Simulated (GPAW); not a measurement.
# The basis that the transmission of stilbene-4,4'-dithiol between two Ir chains needs, part 2 of 3

Aim: T(E), conductance and thermopower of stilbene-4,4'-dithiol between two Ir chains, and what cheaper settings cost in accuracy.

GPAW 26.7.0; GPAW LCAO, PAW setups; Landauer transmission from Green's functions with principal layers (ASE), zero bias.

So far, transmission at the Fermi level (one spin): step 2 (GPAW, dzp) 0.272; step 3 (basis szp(dzp)) 0.142; step 4 (basis sz(dzp)) 0.0880.

## (5) RPBE in the dzp basis: xc = "RPBE"

Back in the dzp basis, the functional changes from PBE to RPBE, to set the spread between functionals beside that between bases.

File run.py:

```python
import json
import numpy as np
from ase import Atoms
from ase.transport.calculators import TransportCalculator
from gpaw import GPAW, FermiDirac
from gpaw.lcao.tools import get_lcao_hamiltonian
from scipy.linalg import eigh

# The junction with lead layers at both ends, along the third cell vector
device = Atoms(
    ['Ir', 'Ir', 'Ir', 'Ir', 'Ir', 'Ir', 'Ir', 'S', 'H', 'C', 'H', 'C', 'C', 'C', 'C', 'H', 'C', 'H', 'C', 'H', 'H', 'C', 'H', 'C', 'H', 'C', 'C', 'C', 'C', 'H', 'C', 'H', 'S', 'Ir', 'Ir', 'Ir', 'Ir', 'Ir', 'Ir', 'Ir'],
    positions=[
        [6.30842, 5.05669, 1.15000],
        [6.30842, 5.05669, 3.45000],
        [6.30842, 5.05669, 5.75000],
        [6.30842, 5.05669, 8.05000],
        [6.30842, 5.05669, 10.35000],
        [6.30842, 5.05669, 12.65000],
        [6.30842, 5.05669, 14.95000],
        [5.38102, 4.04018, 16.91637],
        [7.71813, 4.32244, 18.64944],
        [5.56153, 4.14743, 18.68239],
        [3.44090, 3.98335, 19.06612],
        [6.82348, 4.27823, 19.26530],
        [4.43228, 4.08847, 19.50074],
        [6.95389, 4.35476, 20.65657],
        [4.56321, 4.16618, 20.89140],
        [7.94679, 4.47655, 21.08281],
        [5.82593, 4.28732, 21.48383],
        [3.66735, 4.11984, 21.50677],
        [5.91706, 4.39459, 22.94658],
        [7.68016, 3.25000, 23.20286],
        [5.12637, 4.97044, 23.42154],
        [6.88983, 3.82647, 23.67781],
        [9.14052, 4.08791, 25.11874],
        [6.98090, 3.93373, 25.14057],
        [4.86067, 3.73825, 25.54141],
        [8.24392, 4.04904, 25.73355],
        [5.85283, 3.86613, 25.96765],
        [8.37468, 4.12576, 27.12429],
        [5.98300, 3.94225, 27.35897],
        [9.36685, 4.22003, 27.55960],
        [7.24417, 4.08079, 27.94177],
        [5.08980, 3.88076, 27.97548],
        [7.42589, 4.16900, 29.70872],
        [6.30842, 5.05669, 31.63830],
        [6.30842, 5.05669, 33.93830],
        [6.30842, 5.05669, 36.23830],
        [6.30842, 5.05669, 38.53830],
        [6.30842, 5.05669, 40.83830],
        [6.30842, 5.05669, 43.13830],
        [6.30842, 5.05669, 45.43830]],
    cell=[[12.61685, 0.0, 0.0], [0.0, 10.11338, 0.0], [0.0, 0.0, 46.5883]],
    pbc=True)

# One principal layer of the lead: the first 5 atoms of the device
lead = Atoms(
    ['Ir', 'Ir', 'Ir', 'Ir', 'Ir'],
    positions=[
        [6.30842, 5.05669, 1.15000],
        [6.30842, 5.05669, 3.45000],
        [6.30842, 5.05669, 5.75000],
        [6.30842, 5.05669, 8.05000],
        [6.30842, 5.05669, 10.35000]],
    cell=[[12.61685, 0.0, 0.0], [0.0, 10.11338, 0.0], [0.0, 0.0, 11.5]],
    pbc=True)

settings = dict(mode='lcao', basis='dzp', xc='RPBE', h=0.2,
                occupations=FermiDirac(0.1), maxiter=250,
                mixer=dict(beta=0.1, nmaxold=8, weight=100.0),
                convergence=dict(density=0.0001))
energies = np.arange(-2, 2 + 1e-9, 0.05)
eta = 0.0001
n1, n2 = 1, 1
# k and -k transmit alike, so half of the mesh across the current serves
mesh = [(i, j) for i in range(n1) for j in range(n2) if (i, j) <= (-i % n1, -j % n2)]
weights = np.array([1 if (i, j) == (-i % n1, -j % n2) else 2 for i, j in mesh]) / (n1 * n2)


def ground_state(atoms, size, txt):
    atoms.calc = GPAW(kpts={'size': size, 'gamma': True}, symmetry={'tolerance': 1e-3}, txt=txt, **settings)
    atoms.get_potential_energy()
    return atoms.calc.get_fermi_level()


def blocks(atoms, fermi, points, nz, cells):
    """H - E_F S and S between cell 0 and the cells above it, at each point across the current."""
    kz = np.arange(nz) / nz
    calc = atoms.calc.fixed_density(kpts=[(*k, z) for k in points for z in kz], symmetry='off', txt=None)
    H, S = get_lcao_hamiltonian(calc)
    H = (H - fermi * S).reshape(len(H), len(points), nz, *S.shape[1:])
    S = S.reshape(H.shape[1:])
    phases = [np.exp(-2j * np.pi * kz * R) / nz for R in cells]
    return [(np.einsum('skzij,z->ksij', H, p), np.einsum('kzij,z->kij', S, p)) for p in phases]


def pair(a, b):
    return np.block([[a, b], [b.T.conj(), a]])


def count_channels(h, s, cells, nk=240):
    """Half the number of times that the lead's bands cross each energy, unfolded to its shortest repeat."""
    b = len(h) // cells
    bands = []
    for k in (np.arange(nk + 1) + 0.5) / nk:
        hk, sk = h[:b, :b].copy(), s[:b, :b].copy()
        for R in range(1, cells):
            phase, block = np.exp(2j * np.pi * k * R), slice(R * b, (R + 1) * b)
            hk += h[:b, block] * phase + (h[:b, block] * phase).T.conj()
            sk += s[:b, block] * phase + (s[:b, block] * phase).T.conj()
        w, u = eigh(sk)
        x = u[:, w > 1e-5] / w[w > 1e-5]**0.5  # drop near-dependent combinations
        bands.append(np.r_[eigh(x.T.conj() @ hk @ x, eigvals_only=True), [1e9] * (w <= 1e-5).sum()])
    below = np.array(bands)[:, :, None] < energies
    return (below[1:] != below[:-1]).sum((0, 1)) / 2


fermi_lead = ground_state(lead, (1, 1, 10), 'lead.txt')
fermi_device = ground_state(device, (1, 1, 2), 'device.txt')
T, channels, eigen, tail, misfit, shifts = [], [], [], 0.0, 0.0, []
for first in range(0, len(mesh), 69):
    points = [(i / n1, j / n2) for i, j in mesh[first:first + 69]]
    (H0k, S0k), (H1k, S1k), (H2k, _) = blocks(lead, fermi_lead, points, 5, range(3))
    [(Hk, Sk)] = blocks(device, fermi_device, points, 2, [0])
    tail = max(tail, abs(H2k).max())
    for H0, S0, H1, S1, H, S in zip(H0k, S0k, H1k, S1k, Hk, Sk):
        n = len(S0)
        # Shift the lead onto the potential of the device's first layer
        shift = ((H[:, 0, 0] - H0[:, 0, 0]) / S0[0, 0]).real.mean()
        shifts.append(shift)
        misfit = max(misfit, abs(H[:, :n, :n] - H0 - shift * S0).max())
        Tk, Ck, Ek = [], [], []
        for s in range(len(H)):
            t = s % len(H0)  # a lead without moments serves both spins
            h1, s1 = pair(H0[t] + shift * S0, H1[t] + shift * S1), pair(S0, S1)
            leads = dict(h1=h1, s1=s1, energies=energies, eta=eta, eta1=eta, eta2=eta)
            calc = TransportCalculator(h=H[s], s=S, eigenchannels=3, **leads)
            Tk.append(calc.get_transmission())
            Ek.append(np.sort(calc.eigenchannels_ne, axis=0)[::-1])
            Ck.append(count_channels(h1, s1, 10))
        T.append(Tk)
        channels.append(Ck)
        eigen.append(Ek)
T, channels = np.array(T), np.array(channels)
mean, open_channels = np.einsum('kse,k->se', T, weights), np.einsum('kse,k->se', channels, weights)

print(f'basis functions: device {len(S)}, principal layer {n}')
print(f'Fermi level: lead {fermi_lead:.4f} eV, device {fermi_device:.4f} eV; lead shifted by {np.mean(shifts):.4f} eV')
print(f'largest coupling past the next layer {tail:.2e} eV, largest misfit of the first layer {misfit:.3f} eV')
print('  E-E_F (eV)   ' + 'T (one spin)  channels')
for e, t, c in zip(energies, mean.T, open_channels.T):
    print(f'{e:10.3f}  ', *[f'{x:11.4e}' for x in t], *[f'{x:9.4f}' for x in c])

kT = 8.617333e-5 * 300
fine = np.linspace(energies[0], energies[-1], 4001)
both = np.exp(np.interp(fine, energies, np.log(np.maximum(mean.sum(0) * 2 / len(mean), 1e-30))))
fermi = lambda mu: 1 / (1 + np.exp(np.clip((fine - mu) / kT, -200, 200)))
slope = fermi(0) * (1 - fermi(0)) / kT
G = np.trapezoid(both * slope, fine) / 2
seebeck = -np.trapezoid(both * slope * fine, fine) / (2 * G * 300) * 1e6
print(f'conductance at 300 K: {G:.5g} G0 a cell; thermopower {seebeck:.4g} uV/K')
bias = [0.1, 0.2, 0.5, 1.0, 1.5, 2.0]
current = [38.74 * np.trapezoid(both * (fermi(V / 2) - fermi(-V / 2)), fine) for V in bias]
for V, I in zip(bias, current):
    print(f'current from the zero-bias T(E) at {V} V: {I:.5g} uA')
zero = abs(energies).argmin()
json.dump(dict(energies=energies.tolist(), T=mean.tolist(), channels=open_channels.tolist(), G=G, seebeck=seebeck,
               bias=bias, current=current, tail=tail, misfit=misfit, shift=np.mean(shifts), n_device=len(S), n_lead=n,
               fermi=[fermi_lead, fermi_device], energy=device.get_potential_energy(),
               moments=device.get_magnetic_moments().tolist(), mesh=mesh, weights=weights.tolist(),
               T_k=T[:, :, zero].tolist(), eigen=np.array(eigen[0]).tolist()), open('result.json', 'w'))
```

Started as:

```
$ OMP_NUM_THREADS=1 OPENBLAS_NUM_THREADS=1 python run.py
```

The program printed:

```text
basis functions: device 636, principal layer 135
Fermi level: lead -4.3404 eV, device -4.1000 eV; lead shifted by -0.0085 eV
largest coupling past the next layer 1.47e-06 eV, largest misfit of the first layer 0.200 eV
  E-E_F (eV)   T (one spin)  [channel counts left out]
    -2.000    9.9759e-01
    -1.950    9.5166e-01
    -1.900    8.2387e-01
[...]
1.950    1.8673e-03
     2.000    2.3460e-03
conductance at 300 K: 0.25715 G0 a cell; thermopower -6.115 uV/K
current from the zero-bias T(E) at 0.1 V: 1.9553 uA
current from the zero-bias T(E) at 0.2 V: 3.6788 uA
current from the zero-bias T(E) at 0.5 V: 6.8192 uA
current from the zero-bias T(E) at 1.0 V: 11.32 uA
current from the zero-bias T(E) at 1.5 V: 20.231 uA
current from the zero-bias T(E) at 2.0 V: 35.923 uA
```

The job ended after 7.7 min (1 thread of Intel Xeon 6975P-C (Granite Rapids), shared host; peak memory 2.4 GiB).

This step gave:

* conductance: 0.2572 G₀
* largest misfit of the first principal layer: 0.2004 eV
* shift that aligns the lead: -0.008490 eV
* basis functions of the junction: 636
* basis functions of a principal layer: 135
* transmission at the Fermi level (one spin): 0.2666

The conductance, 0.257 G₀, lies 1.0 % below that of the dzp run.

## (6) The ladder

Times are for 1 thread of Intel Xeon 6975P-C (Granite Rapids), shared host. The series side by side:

```csv
no.,run,conductance (G₀),time,memory (GiB)
1,dzp,0.2599,7.7 min,2.4
2,szp,0.1305,6.1 min,2.3
3,sz,0.07978,4.8 min,2.2
4,dzp RPBE,0.2572,7.7 min,2.4
```

## (7) The levels side by side

The curves are compared point by point over the common energies.

This step: comparison of transmission and cost over codes and levels (GPAW 26.7.0).

Ladder, by row:

| step | code | T at the Fermi level (sum over the listed spins) | conductance (G0) | r.m.s. T(E) from the first | wall time (s) | peak memory (GiB) | threads |
| --- | --- | --- | --- | --- | --- | --- | --- |
| dzp | GPAW | 0.2722 | 0.2599 | 0 | 463.5 | 2.36 | 1 |
| szp | GPAW | 0.1422 | 0.1305 | 0.2729 | 367.6 | 2.28 | 1 |
| sz | GPAW | 0.08804 | 0.07978 | 0.3468 | 290.5 | 2.19 | 1 |
| dzp-RPBE | GPAW | 0.2666 | 0.2572 | 0.004498 | 460.6 | 2.36 | 1 |

Table of transmission, zone mean, sum over the listed spins by energy, zero at the Fermi level:

```
energy (eV)      dzp      szp       sz  dzp-RPBE
     -2.000    0.998    0.345    0.177     0.998
     -1.800    0.635    0.294    0.261     0.638
     -1.600    0.541    0.448    0.485     0.538
     -1.450    0.706    0.669    0.620     0.703
     -1.400    0.804    0.730    0.611     0.802
     -1.350    0.924    0.768    0.559     0.922
     -1.300    0.939    0.706    0.396     0.942
     -1.200    0.909    0.504    0.299     0.915
     -1.000    0.912    0.366    0.186     0.920
     -0.800    0.713    0.173   0.0869     0.727
     -0.600    0.389   0.0884   0.0461     0.396
     -0.400    0.222   0.0672   0.0375     0.222
     -0.200    0.152   0.0644   0.0404     0.151
      0.000    0.272    0.142   0.0880     0.267
      0.050    0.299    0.142   0.0842     0.303
      0.200   0.0570   0.0264   0.0159    0.0560
      0.400   0.0165   0.0111  0.00750    0.0162
      0.600  0.00761  0.00718  0.00511   0.00762
      0.800  0.00458  0.00548  0.00422   0.00448
      1.000  0.00349  0.00619  0.00513   0.00336
      1.200  0.00325  0.00825  0.00747   0.00312
      1.400  0.00339   0.0135   0.0138   0.00323
      1.600  0.00384   0.0296   0.0383   0.00362
      1.800  0.00429    0.113    0.313   0.00398
      1.900  0.00335    0.316    0.823   0.00309
      1.950  0.00205    0.711    0.113   0.00187
      2.000  0.00260    0.448   0.0473   0.00235
```

## (8) Potential alignment off, k-points along the lead 40

Without the shift, lead and junction are matched by their Fermi levels alone. The lead's own mesh along the current sets its density and potential; where the lead is aligned to the junction's end layer, a rigid shift drops out.

This step: GPAW LCAO, PAW setups; Landauer transmission from Green's functions with principal layers (ASE), zero bias (GPAW 26.7.0).

Changes to run.py since step 5:

```diff
@@ -67,3 +67,3 @@
 
-settings = dict(mode='lcao', basis='dzp', xc='RPBE', h=0.2,
+settings = dict(mode='lcao', basis='dzp', xc='PBE', h=0.2,
                 occupations=FermiDirac(0.1), maxiter=250,
@@ -117,3 +117,3 @@
 
-fermi_lead = ground_state(lead, (1, 1, 10), 'lead.txt')
+fermi_lead = ground_state(lead, (1, 1, 40), 'lead.txt')
 fermi_device = ground_state(device, (1, 1, 2), 'device.txt')
@@ -127,4 +127,4 @@
         n = len(S0)
-        # Shift the lead onto the potential of the device's first layer
-        shift = ((H[:, 0, 0] - H0[:, 0, 0]) / S0[0, 0]).real.mean()
+        # Lead and device are aligned by their Fermi levels alone
+        shift = 0.0
         shifts.append(shift)
```

The program printed:

```text
basis functions: device 636, principal layer 135
Fermi level: lead -4.4273 eV, device -4.1847 eV; lead shifted by 0.0000 eV
largest coupling past the next layer 1.48e-06 eV, largest misfit of the first layer 0.186 eV
  E-E_F (eV)   T (one spin)  [channel counts left out]
    -2.000    9.9773e-01
    -1.950    9.4846e-01
    -1.900    8.2382e-01
    -1.850    7.2554e-01
    -1.800    6.3448e-01
    -1.750    5.7242e-01
    -1.700    5.3774e-01
    -1.650    5.2734e-01
    -1.600    5.3905e-01
    -1.550    5.7235e-01
    -1.500    6.2780e-01
    -1.450    7.0590e-01
    -1.400    8.0510e-01
    -1.350    9.2273e-01
    -1.300    9.3455e-01
    -1.250    9.2602e-01
[...]
1.650    3.9476e-03
     1.700    4.0692e-03
     1.750    4.1634e-03
     1.800    4.1865e-03
     1.850    4.0424e-03
     1.900    3.4687e-03
     1.950    2.0500e-03
     2.000    2.6147e-03
conductance at 300 K: 0.26075 G0 a cell; thermopower -8.215 uV/K
current from the zero-bias T(E) at 0.1 V: 1.9926 uA
current from the zero-bias T(E) at 0.2 V: 3.7688 uA
current from the zero-bias T(E) at 0.5 V: 6.9554 uA
current from the zero-bias T(E) at 1.0 V: 11.466 uA
current from the zero-bias T(E) at 1.5 V: 20.229 uA
current from the zero-bias T(E) at 2.0 V: 35.688 uA
```

It took 8 min on 1 thread; peak memory 2.4 GiB.

This step gave:

| Item | Value |
| --- | --- |
| conductance | 0.2608 G₀ |
| largest coupling past the next principal layer | 1.48e-6 eV |
| largest misfit of the first principal layer | 0.1856 eV |
| shift that aligns the lead | 0 eV |
| transmission at the Fermi level (one spin) | 0.2581 |

One spin. Table of transmission, zone mean by energy, zero at the Fermi level:

energy (eV), transmission, zone mean and a bar:
```
    -2.00      0.998 ##############################
    -1.85      0.726 ######################
    -1.70      0.538 ################
    -1.60      0.539 ################
    -1.45      0.706 #####################
    -1.30      0.935 ############################
    -1.15      0.892 ###########################
    -1.05      0.912 ###########################
    -0.90      0.843 #########################
    -0.75      0.639 ###################
    -0.60      0.392 ############
    -0.50      0.288 #########
    -0.35      0.188 ######
    -0.20      0.150 ####
    -0.05      0.238 #######
     0.00      0.258 ########
     0.05      0.325 ##########
     0.20      0.057 ##
     0.35      0.021 #
     0.50      0.011 
     0.60      0.008 
     0.75      0.005 
     0.90      0.004 
     1.05      0.003 
     1.15      0.003 
     1.30      0.003 
     1.45      0.003 
     1.60      0.004 
     1.70      0.004 
     1.85      0.004 
     2.00      0.003
```

Not self-consistent under bias; the bias window is split evenly. Table of current through one cell, from the zero-bias transmission by bias:

```csv
bias (V),"current through one cell, from the zero-bias transmission (μA)"
0.100,1.99
0.200,3.77
0.500,6.96
1.000,11.5
1.500,20.2
2.000,35.7
```

Transmission of the three most open eigenchannels against energy, zero at the Fermi level:

```
energy (eV)  channel 1  channel 2  channel 3
     -2.000      0.998     4.4e-5     7.4e-7
     -1.800      0.634     6.5e-5     1.1e-6
     -1.600      0.539     4.2e-5     1.3e-6
     -1.400      0.805     1.5e-5     1.2e-6
     -1.200      0.906     1.2e-5     1.8e-6
     -1.000      0.910     8.6e-6     1.6e-6
     -0.800      0.714     7.3e-6     1.6e-6
     -0.600      0.392     6.1e-6     1.5e-6
     -0.400      0.221     5.2e-6     1.4e-6
     -0.200      0.150     5.3e-6     1.3e-6
      0.000      0.258     2.7e-6     9.7e-7
      0.200     0.0573     7.0e-7     5.6e-7
      0.400     0.0166     4.6e-7     2.9e-7
      0.600    0.00779     3.3e-7     1.4e-7
      0.800    0.00456     2.4e-7     3.3e-8
      1.000    0.00347     1.8e-7    3.4e-10
      1.200    0.00326     1.4e-7    1.1e-10
      1.400    0.00341     1.1e-7          0
      1.600    0.00382     8.7e-8    4.6e-11
      1.800    0.00419     5.7e-8    1.6e-10
      2.000    0.00261          0          0
```

The conductance, 0.261 G₀, lies 0.3 % above that of the dzp run.

(Continued in part 3 of 3.)

[Logs are printed without paths, hosts, clocks, repeated set-up lines and the standing remarks that a program may print on its own settings, such as how far it seeks lower states.]

[Hosts, paths, dates, database ids (printed as entryN), source tags and the programs' standing remarks are cut or masked in the printed files.]
